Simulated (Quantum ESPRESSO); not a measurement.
# Conductance against width: MgO(001) barriers between TiN(100) leads, part 3 of 4

Wanted: T at the Fermi level along a series, and its decay constant, for MgO(001) barriers between TiN(100) leads.

Quantum ESPRESSO 7.5; plane-wave DFT, PBE, PseudoDojo norm-conserving pseudopotentials.

So far. Step 2 (Self-consistent run, 1 layer): The run needed 25 iterations to bring the estimated error under 1e-07 Ry; the largest force on any atom, held or free, is 1.62 eV/Å. Step 3 (Transmission with pwcond.x, 1 layer): The run is unpolarised; a magnetic state was not tried, may lie lower and would change T.

**4. Ground state, 2 layers**

System of this step: 2 layers of MgO(001) between TiN(100) leads. The cell holds 28 atoms: 12 Ti, 12 N, 2 Mg and 2 O. Cell: a = 3.005 Å, b = 3.005 Å, c = 29.780 Å, α = 90.0°, β = 90.0°, γ = 90.0°. It derives from MgO. Regions: left lead, 12 atoms (6 Ti and 6 N); channel, 4 atoms (2 Mg and 2 O); right lead, 12 atoms (6 Ti and 6 N). The structure is stacked along c, and the current runs across the ab planes.

The input, j1.scf.in:

```
&control
  prefix = 'j1.scf'
  outdir = './out'
  pseudo_dir = './pseudo'
  calculation = 'scf'
  tprnfor = .true.
/
&system
  ibrav = 0
  nat = 28
  ntyp = 4
  ecutwfc = 76
  ecutrho = 304
  occupations = 'smearing'
  smearing = 'mv'
  degauss = 0.01
/
&electrons
  conv_thr = 1e-07
  mixing_beta = 0.25
  electron_maxstep = 120
  mixing_mode = 'local-TF'
/
ATOMIC_SPECIES
  Ti  47.8670  Ti.dojo-sr-pbe-0.4.1-standard.upf
  N   14.0070  N.dojo-sr-pbe-0.4.1-standard.upf
  Mg  24.3050  Mg.dojo-sr-pbe-0.4.1-standard.upf
  O   15.9990  O.dojo-sr-pbe-0.4.1-standard.upf
CELL_PARAMETERS angstrom
  3.00520382004283 0.00000000000000 0.00000000000000
  0.00000000000000 3.00520382004283 0.00000000000000
  0.00000000000000 0.00000000000000 29.78007064359862
ATOMIC_POSITIONS crystal
  Ti  0.000000000000 0.000000000000 0.000000000000
  N   0.500000000000 0.500000000000 0.000000000000
  Ti  0.500000000000 0.500000000000 0.071356445907
  N   0.000000000000 0.000000000000 0.071356445907
  Ti  0.000000000000 0.000000000000 0.142712891815
  N   0.500000000000 0.500000000000 0.142712891815
  Ti  0.500000000000 0.500000000000 0.214069337722
  N   0.000000000000 0.000000000000 0.214069337722
  Ti  0.000000000000 0.000000000000 0.285425783630
  N   0.500000000000 0.500000000000 0.285425783630
  Ti  0.500000000000 0.500000000000 0.356782229537
  N   0.000000000000 0.000000000000 0.356782229537
  Mg  0.000000000000 0.000000000000 0.428391114769
  O   0.500000000000 0.500000000000 0.428391114769
  Mg  0.500000000000 0.500000000000 0.500252439324
  O   0.000000000000 0.000000000000 0.500252439324
  Ti  0.000000000000 0.000000000000 0.571861324555
  N   0.500000000000 0.500000000000 0.571861324555
  Ti  0.500000000000 0.500000000000 0.643217770463
  N   0.000000000000 0.000000000000 0.643217770463
  Ti  0.000000000000 0.000000000000 0.714574216370
  N   0.500000000000 0.500000000000 0.714574216370
  Ti  0.500000000000 0.500000000000 0.785930662278
  N   0.000000000000 0.000000000000 0.785930662278
  Ti  0.000000000000 0.000000000000 0.857287108185
  N   0.500000000000 0.500000000000 0.857287108185
  Ti  0.500000000000 0.500000000000 0.928643554093
  N   0.000000000000 0.000000000000 0.928643554093
K_POINTS automatic
  8 8 1 0 0 0
```

The run is started by

```bash
OMP_NUM_THREADS=1 mpirun -n 8 pw.x -nk 4 -in j1.scf.in > j1.scf.out
```

What it wrote:

```text
[banner, memory and clock lines left out]
Program PWSCF v.7.5 starts
[...]
Message from routine setup:
[...]
number of electrons       =       236.00
     number of Kohn-Sham states=          142
     kinetic-energy cutoff     =      76.0000  Ry
     charge density cutoff     =     304.0000  Ry
[...]
number of k points=    15  Marzari-Vanderbilt smearing, width (Ry)=  0.0100
[...]
Dense  grid:   162465 G-vectors     FFT dimensions: (  32,  32, 320)
[...]
Starting wfcs are  186 randomized atomic wfcs
[...]
estimated scf accuracy    <      10.25019071 Ry
[...]
estimated scf accuracy    <       5.28119423 Ry
[...]
estimated scf accuracy    <       0.70829260 Ry
[...]
estimated scf accuracy    <       0.40526680 Ry
[...]
estimated scf accuracy    <       0.42145553 Ry
[...]
estimated scf accuracy    <       0.17798721 Ry
[...]
estimated scf accuracy    <       0.14985556 Ry
[...]
estimated scf accuracy    <       0.29241653 Ry
[...]
estimated scf accuracy    <       0.06966007 Ry
[...]
estimated scf accuracy    <       0.05555306 Ry
[...]
estimated scf accuracy    <       0.04659428 Ry
[...]
estimated scf accuracy    <       0.00652736 Ry
[...]
estimated scf accuracy    <       0.00081617 Ry
[...]
estimated scf accuracy    <       0.00028902 Ry
[...]
estimated scf accuracy    <       0.00010598 Ry
[...]
estimated scf accuracy    <       0.00002866 Ry
[...]
estimated scf accuracy    <       0.00002431 Ry
[...]
estimated scf accuracy    <       0.00000967 Ry
[...]
estimated scf accuracy    <       0.00000557 Ry
[...]
estimated scf accuracy    <       0.00000034 Ry
[...]
estimated scf accuracy    <       0.00000332 Ry
[...]
the Fermi energy is    16.3201 ev
!    total energy              =   -1980.71869109 Ry
     estimated scf accuracy    <       0.00000004 Ry
     smearing contrib. (-TS)   =      -0.00060289 Ry
     internal energy E=F+TS    =   -1980.71808820 Ry
[...]
one-electron contribution =    -478.68717272 Ry
     hartree contribution      =     364.67274138 Ry
     xc contribution           =    -333.28799839 Ry
     ewald contribution        =   -1533.41565848 Ry
     convergence has been achieved in  22 iterations
[...]
Total force =     0.116648     Total SCF correction =     0.000505
[...]
```

Wall time 9.5 min (8 MPI ranks of Arm Neoverse N1, shared host); peak memory 2.8 GiB; 76 min of CPU time.

Read from the output:

- free energy: -26949.0507 eV
- Fermi energy: 16.32 eV

**5. The open system, 2 layers**

The input, j1.cond.in:

```
&inputcond
  outdir = './out'
  prefixt = 'j1.scf'
  tran_file = 'j1.cond.dat'
  bdl = 1.4142135624
  bds = 9.9095011265
  ikind = 1
  ewind = 4.0
  epsproj = 1e-05
  nz1 = 7
  energy0 = 0.4
  denergy = -0.4
/
15
  0.00000000 0.00000000 0.01562500
  0.00000000 0.12500000 0.06250000
  0.00000000 0.25000000 0.06250000
  0.00000000 0.37500000 0.06250000
  0.00000000 0.50000000 0.03125000
  0.12500000 0.12500000 0.06250000
  0.12500000 0.25000000 0.12500000
  0.12500000 0.37500000 0.12500000
  0.12500000 0.50000000 0.06250000
  0.25000000 0.25000000 0.06250000
  0.25000000 0.37500000 0.12500000
  0.25000000 0.50000000 0.06250000
  0.37500000 0.37500000 0.06250000
  0.37500000 0.50000000 0.06250000
  0.50000000 0.50000000 0.01562500
3
```

The run is started by

```bash
OMP_NUM_THREADS=1 mpirun -n 8 pwcond.x -in j1.cond.in > j1.cond.out
```

What it wrote:

```text
[banner, memory and clock lines left out]
Program PWCOND v.7.5 starts

          URL

     ./out/j1.scf.save/

     IMPORTANT: XC functional enforced from input :
     Exchange-correlation= PBE
                           (   1   4   3   4   0   0   0)
     Any further DFT definition will be discarded
     Please, verify this is what you really want

     Reading collected, re-writing distributed wavefunctions

===== INPUT FILE containing all the regions =====

     GEOMETRY:

     lattice parameter (alat)  =       5.6790  a.u.
[...]
T_tot    -0.40000      0.14303E-01

Note: The following floating-point exceptions are signalling: IEEE_UNDERFLOW_FLAG
Note: The following floating-point exceptions are signalling: IEEE_UNDERFLOW_FLAG
Note: The following floating-point exceptions are signalling: IEEE_UNDERFLOW_FLAG
Note: The following floating-point exceptions are signalling: IEEE_UNDERFLOW_FLAG
Note: The following floating-point exceptions are signalling: IEEE_UNDERFLOW_FLAG
Note: The following floating-point exceptions are signalling: IEEE_UNDERFLOW_FLAG
Note: The following floating-point exceptions are signalling: IEEE_UNDERFLOW_FLAG
Note: The following floating-point exceptions are signalling: IEEE_UNDERFLOW_FLAG
```

Wall time 2.1 min (8 MPI ranks); peak memory 0.59 GiB; 17 min of CPU time.

Numbers from this step:

```
transmission at the Fermi level, one spin : 0.01552
conductance                               : 0.01552 G₀
```

Per spin; mean over the k mesh across the current. Table of transmission, zone mean by energy, zero at the Fermi level:

```tsv
energy (eV)	transmission, zone mean
-0.400	0.00715
0.000	0.0155
0.400	0.0716
```

The run is unpolarised; a magnetic state was not tried, may lie lower and would change T.

T goes from 0.235 to 0.0155, a factor of 15.

**6. Self-consistent run, 3 layers**

System of this step: 3 layers of MgO(001) between TiN(100) leads. The cell holds 32 atoms: 13 Ti, 13 N, 3 Mg and 3 O. Its edges and angles: a = 3.005 Å, b = 3.005 Å, c = 34.045 Å, α = 90.0°, β = 90.0°, γ = 90.0°. It derives from MgO. Regions: left lead, 12 atoms (6 Ti and 6 N); channel, 8 atoms (3 Mg, 3 O, 1 Ti and 1 N); right lead, 12 atoms (6 Ti and 6 N). The structure is stacked along c, and the current runs across the ab planes.

The input, j2.scf.in:

```
&control
  prefix = 'j2.scf'
  outdir = './out'
  pseudo_dir = './pseudo'
  calculation = 'scf'
  tprnfor = .true.
/
&system
  ibrav = 0
  nat = 32
  ntyp = 4
  ecutwfc = 76
  ecutrho = 304
  occupations = 'smearing'
  smearing = 'mv'
  degauss = 0.01
/
&electrons
  conv_thr = 1e-07
  mixing_beta = 0.25
  electron_maxstep = 120
  mixing_mode = 'local-TF'
/
ATOMIC_SPECIES
  Ti  47.8670  Ti.dojo-sr-pbe-0.4.1-standard.upf
  N   14.0070  N.dojo-sr-pbe-0.4.1-standard.upf
  Mg  24.3050  Mg.dojo-sr-pbe-0.4.1-standard.upf
  O   15.9990  O.dojo-sr-pbe-0.4.1-standard.upf
CELL_PARAMETERS angstrom
  3.00520382004283 0.00000000000000 0.00000000000000
  0.00000000000000 3.00520382004283 0.00000000000000
  0.00000000000000 0.00000000000000 34.04510596539792
ATOMIC_POSITIONS crystal
  Ti  0.000000000000 0.000000000000 0.000000000000
  N   0.500000000000 0.500000000000 0.000000000000
  Ti  0.500000000000 0.500000000000 0.062417194476
  N   0.000000000000 0.000000000000 0.062417194476
  Ti  0.000000000000 0.000000000000 0.124834388952
  N   0.500000000000 0.500000000000 0.124834388952
  Ti  0.500000000000 0.500000000000 0.187251583428
  N   0.000000000000 0.000000000000 0.187251583428
  Ti  0.000000000000 0.000000000000 0.249668777904
  N   0.500000000000 0.500000000000 0.249668777904
  Ti  0.500000000000 0.500000000000 0.312085972380
  N   0.000000000000 0.000000000000 0.312085972380
  Mg  0.000000000000 0.000000000000 0.374723981587
  O   0.500000000000 0.500000000000 0.374723981587
  Mg  0.500000000000 0.500000000000 0.437582805524
  O   0.000000000000 0.000000000000 0.437582805524
  Mg  0.000000000000 0.000000000000 0.500441629461
  O   0.500000000000 0.500000000000 0.500441629461
  Ti  0.500000000000 0.500000000000 0.563079638668
  N   0.000000000000 0.000000000000 0.563079638668
  Ti  0.000000000000 0.000000000000 0.625496833144
  N   0.500000000000 0.500000000000 0.625496833144
  Ti  0.500000000000 0.500000000000 0.687914027620
  N   0.000000000000 0.000000000000 0.687914027620
  Ti  0.000000000000 0.000000000000 0.750331222096
  N   0.500000000000 0.500000000000 0.750331222096
  Ti  0.500000000000 0.500000000000 0.812748416572
  N   0.000000000000 0.000000000000 0.812748416572
  Ti  0.000000000000 0.000000000000 0.875165611048
  N   0.500000000000 0.500000000000 0.875165611048
  Ti  0.500000000000 0.500000000000 0.937582805524
  N   0.000000000000 0.000000000000 0.937582805524
K_POINTS automatic
  8 8 1 0 0 0
```

The run is started by

```bash
OMP_NUM_THREADS=1 mpirun -n 8 pw.x -nk 4 -in j2.scf.in > j2.scf.out
```

What it wrote:

```text
[banner, memory and clock lines left out]
Program PWSCF v.7.5 starts
[...]
Message from routine setup:
[...]
number of electrons       =       269.00
     number of Kohn-Sham states=          162
     kinetic-energy cutoff     =      76.0000  Ry
     charge density cutoff     =     304.0000  Ry
[...]
number of k points=    15  Marzari-Vanderbilt smearing, width (Ry)=  0.0100
[...]
Dense  grid:   185733 G-vectors     FFT dimensions: (  32,  32, 360)
[...]
Starting wfcs are  209 randomized atomic wfcs
[...]
estimated scf accuracy    <      11.81235084 Ry
[...]
estimated scf accuracy    <       6.01710664 Ry
[...]
estimated scf accuracy    <       0.73527236 Ry
[...]
estimated scf accuracy    <       0.51858939 Ry
[...]
estimated scf accuracy    <       0.54478935 Ry
[...]
estimated scf accuracy    <       0.27488989 Ry
[...]
estimated scf accuracy    <       0.23640084 Ry
[...]
estimated scf accuracy    <       0.30724898 Ry
[...]
estimated scf accuracy    <       0.07367549 Ry
[...]
estimated scf accuracy    <       0.04423901 Ry
[...]
estimated scf accuracy    <       0.02581836 Ry
[...]
estimated scf accuracy    <       0.01132004 Ry
[...]
estimated scf accuracy    <       0.00339402 Ry
[...]
estimated scf accuracy    <       0.00112989 Ry
[...]
estimated scf accuracy    <       0.00063483 Ry
[...]
estimated scf accuracy    <       0.00187849 Ry
[...]
estimated scf accuracy    <       0.00097292 Ry
[...]
estimated scf accuracy    <       0.00002991 Ry
[...]
estimated scf accuracy    <       0.00013031 Ry
[...]
estimated scf accuracy    <       0.00003119 Ry
[...]
estimated scf accuracy    <       0.00000919 Ry
[...]
estimated scf accuracy    <       0.00002688 Ry
[...]
estimated scf accuracy    <       0.00000036 Ry
[...]
the Fermi energy is    16.1085 ev
!    total energy              =   -2272.53486380 Ry
     estimated scf accuracy    <       0.00000007 Ry
     smearing contrib. (-TS)   =      -0.00181795 Ry
     internal energy E=F+TS    =   -2272.53304585 Ry
[...]
one-electron contribution =    -598.31911466 Ry
     hartree contribution      =     438.20640740 Ry
     xc contribution           =    -381.44953557 Ry
     ewald contribution        =   -1730.97080302 Ry
     convergence has been achieved in  24 iterations
[...]
Total force =     0.119070     Total SCF correction =     0.000702
[...]
```

It took 15 min on 8 MPI ranks; peak memory 3.3 GiB.

Numbers from this step:

```
free energy  : -30919.4120 eV
Fermi energy : 16.11 eV
```

**7. Transmission with pwcond.x, 3 layers**

j2.cond.in, as its differences from j1.cond.in of step 5:

```diff
@@ -2,6 +2,6 @@
   outdir = './out'
-  prefixt = 'j1.scf'
-  tran_file = 'j1.cond.dat'
+  prefixt = 'j2.scf'
+  tran_file = 'j2.cond.dat'
   bdl = 1.4142135624
-  bds = 9.9095011265
+  bds = 11.3287177871
   ikind = 1
```

The run is started by

```bash
OMP_NUM_THREADS=1 mpirun -n 8 pwcond.x -in j2.cond.in > j2.cond.out
```

What it wrote:

```text
[banner, memory and clock lines left out]
Program PWCOND v.7.5 starts

          URL

     ./out/j2.scf.save/

     IMPORTANT: XC functional enforced from input :
     Exchange-correlation= PBE
                           (   1   4   3   4   0   0   0)
     Any further DFT definition will be discarded
     Please, verify this is what you really want

     Reading collected, re-writing distributed wavefunctions

===== INPUT FILE containing all the regions =====

     GEOMETRY:

     lattice parameter (alat)  =       5.6790  a.u.
[...]
T_tot    -0.40000      0.72690E-03

Note: The following floating-point exceptions are signalling: IEEE_UNDERFLOW_FLAG
Note: The following floating-point exceptions are signalling: IEEE_UNDERFLOW_FLAG
Note: The following floating-point exceptions are signalling: IEEE_UNDERFLOW_FLAG
Note: The following floating-point exceptions are signalling: IEEE_UNDERFLOW_FLAG
Note: The following floating-point exceptions are signalling: IEEE_UNDERFLOW_FLAG
Note: The following floating-point exceptions are signalling: IEEE_UNDERFLOW_FLAG
Note: The following floating-point exceptions are signalling: IEEE_UNDERFLOW_FLAG
Note: The following floating-point exceptions are signalling: IEEE_UNDERFLOW_FLAG
```

Wall time 2.5 min (8 MPI ranks); peak memory 0.64 GiB.

This step gave:

```
transmission at the Fermi level, one spin : 0.002636
conductance                               : 0.002636 G₀
```

Per spin; mean over the k mesh across the current. Table of transmission, zone mean by energy, zero at the Fermi level:

```tsv
energy (eV)	transmission, zone mean
-0.400	3.6e-4
0.000	0.00264
0.400	0.0167
```

At 0.000 eV; k in fractions of b1, b2. Transmission by k point:

```tsv
k1	k2	weight	t	channels
0	0	0.01562	8.51e-5	2
0	0.125	0.0625	0.0355	2
0	0.25	0.0625	3.39e-5	2
0	0.375	0.0625	0	0
0	0.5	0.03125	0	0
0.125	0.125	0.0625	0	0
0.125	0.25	0.125	4.05e-5	1
0.125	0.375	0.125	2.52e-4	1
0.125	0.5	0.0625	0	0
0.25	0.25	0.0625	5.04e-4	1
0.25	0.375	0.125	8.03e-4	2
0.25	0.5	0.0625	3.23e-4	2
0.375	0.375	0.0625	0.001368	2
0.375	0.5	0.0625	0.00138	2
0.5	0.5	0.01562	0.003419	2
```

The run is unpolarised; a magnetic state was not tried, may lie lower and would change T.

T goes from 0.0155 to 0.00264, a factor of 5.9.

**8. Ground state, 4 layers**

System of this step: 4 layers of MgO(001) between TiN(100) leads. The cell holds 32 atoms: 12 Ti, 12 N, 4 Mg and 4 O. Its edges and angles: a = 3.005 Å, b = 3.005 Å, c = 34.060 Å, α = 90.0°, β = 90.0°, γ = 90.0°. It derives from MgO. Regions: left lead, 12 atoms (6 Ti and 6 N); channel, 8 atoms (4 Mg and 4 O); right lead, 12 atoms (6 Ti and 6 N). The structure is stacked along c, and the current runs across the ab planes.

The input, j3.scf.in:

```
&control
  prefix = 'j3.scf'
  outdir = './out'
  pseudo_dir = './pseudo'
  calculation = 'scf'
  tprnfor = .true.
/
&system
  ibrav = 0
  nat = 32
  ntyp = 4
  ecutwfc = 76
  ecutrho = 304
  occupations = 'smearing'
  smearing = 'mv'
  degauss = 0.01
/
&electrons
  conv_thr = 1e-07
  mixing_beta = 0.25
  electron_maxstep = 120
  mixing_mode = 'local-TF'
/
ATOMIC_SPECIES
  Ti  47.8670  Ti.dojo-sr-pbe-0.4.1-standard.upf
  N   14.0070  N.dojo-sr-pbe-0.4.1-standard.upf
  Mg  24.3050  Mg.dojo-sr-pbe-0.4.1-standard.upf
  O   15.9990  O.dojo-sr-pbe-0.4.1-standard.upf
CELL_PARAMETERS angstrom
  3.00520382004283 0.00000000000000 0.00000000000000
  0.00000000000000 3.00520382004283 0.00000000000000
  0.00000000000000 0.00000000000000 34.06014128719723
ATOMIC_POSITIONS crystal
  Ti  0.000000000000 0.000000000000 0.000000000000
  N   0.500000000000 0.500000000000 0.000000000000
  Ti  0.500000000000 0.500000000000 0.062389641372
  N   0.000000000000 0.000000000000 0.062389641372
  Ti  0.000000000000 0.000000000000 0.124779282745
  N   0.500000000000 0.500000000000 0.124779282745
  Ti  0.500000000000 0.500000000000 0.187168924117
  N   0.000000000000 0.000000000000 0.187168924117
  Ti  0.000000000000 0.000000000000 0.249558565489
  N   0.500000000000 0.500000000000 0.249558565489
  Ti  0.500000000000 0.500000000000 0.311948206862
  N   0.000000000000 0.000000000000 0.311948206862
  Mg  0.000000000000 0.000000000000 0.374558565489
  O   0.500000000000 0.500000000000 0.374558565489
  Mg  0.500000000000 0.500000000000 0.437389641372
  O   0.000000000000 0.000000000000 0.437389641372
  Mg  0.000000000000 0.000000000000 0.500220717255
  O   0.500000000000 0.500000000000 0.500220717255
  Mg  0.500000000000 0.500000000000 0.563051793138
  O   0.000000000000 0.000000000000 0.563051793138
  Ti  0.000000000000 0.000000000000 0.625662151766
  N   0.500000000000 0.500000000000 0.625662151766
  Ti  0.500000000000 0.500000000000 0.688051793138
  N   0.000000000000 0.000000000000 0.688051793138
  Ti  0.000000000000 0.000000000000 0.750441434511
  N   0.500000000000 0.500000000000 0.750441434511
  Ti  0.500000000000 0.500000000000 0.812831075883
  N   0.000000000000 0.000000000000 0.812831075883
  Ti  0.000000000000 0.000000000000 0.875220717255
  N   0.500000000000 0.500000000000 0.875220717255
  Ti  0.500000000000 0.500000000000 0.937610358628
  N   0.000000000000 0.000000000000 0.937610358628
K_POINTS automatic
  8 8 1 0 0 0
```

The run is started by

```bash
OMP_NUM_THREADS=1 mpirun -n 8 pw.x -nk 4 -in j3.scf.in > j3.scf.out
```

What it wrote:

```text
[banner, memory and clock lines left out]
Program PWSCF v.7.5 starts
[...]
Message from routine setup:
[...]
number of electrons       =       268.00
     number of Kohn-Sham states=          161
     kinetic-energy cutoff     =      76.0000  Ry
     charge density cutoff     =     304.0000  Ry
[...]
number of k points=    15  Marzari-Vanderbilt smearing, width (Ry)=  0.0100
[...]
Dense  grid:   185829 G-vectors     FFT dimensions: (  32,  32, 360)
[...]
Starting wfcs are  204 randomized atomic wfcs
[...]
estimated scf accuracy    <      11.31605169 Ry
[...]
estimated scf accuracy    <       5.75410310 Ry
[...]
estimated scf accuracy    <       0.73230005 Ry
[...]
estimated scf accuracy    <       0.52368179 Ry
[...]
estimated scf accuracy    <       0.54880644 Ry
[...]
estimated scf accuracy    <       0.27874285 Ry
[...]
estimated scf accuracy    <       0.25613249 Ry
[...]
estimated scf accuracy    <       0.17331535 Ry
[...]
estimated scf accuracy    <       0.07897999 Ry
[...]
estimated scf accuracy    <       0.05844965 Ry
[...]
estimated scf accuracy    <       0.01650641 Ry
[...]
estimated scf accuracy    <       0.00886016 Ry
[...]
estimated scf accuracy    <       0.01735644 Ry
[...]
estimated scf accuracy    <       0.00417458 Ry
[...]
estimated scf accuracy    <       0.00168188 Ry
[...]
estimated scf accuracy    <       0.00039394 Ry
[...]
estimated scf accuracy    <       0.00011351 Ry
[...]
estimated scf accuracy    <       0.00006632 Ry
[...]
estimated scf accuracy    <       0.00003149 Ry
[...]
estimated scf accuracy    <       0.00001463 Ry
[...]
estimated scf accuracy    <       0.00000244 Ry
[...]
estimated scf accuracy    <       0.00000155 Ry
[...]
estimated scf accuracy    <       0.00000016 Ry
[...]
the Fermi energy is    15.7660 ev
!    total energy              =   -2284.92252479 Ry
     estimated scf accuracy    <       0.00000010 Ry
     smearing contrib. (-TS)   =      -0.00074299 Ry
     internal energy E=F+TS    =   -2284.92178180 Ry
[...]
one-electron contribution =    -664.08388326 Ry
     hartree contribution      =     465.22198548 Ry
     xc contribution           =    -382.20959786 Ry
     ewald contribution        =   -1703.85028617 Ry
     convergence has been achieved in  24 iterations
[...]
Total force =     0.117345     Total SCF correction =     0.000771
[...]
```

Run time: 14 min. Hardware: 8 MPI ranks; peak memory 3.3 GiB.

Read from the output:

| Quantity | Value |
| --- | --- |
| free energy | -31087.9547 eV |
| Fermi energy | 15.77 eV |

[end of part 3 of 4]

[Logs are printed without paths, hosts, clocks, repeated set-up lines and the standing remarks that a program may print on its own settings, such as how far it seeks lower states.]

[Hosts, paths, dates, database ids (printed as entryN), source tags and the programs' standing remarks are cut or masked in the printed files.]

[Maps of the electrostatic potential energy from the unnamed code leave out the sawtooth potential of an applied field or a dipole correction, so their vacuum need not be flat; planar profiles and work functions include it.]
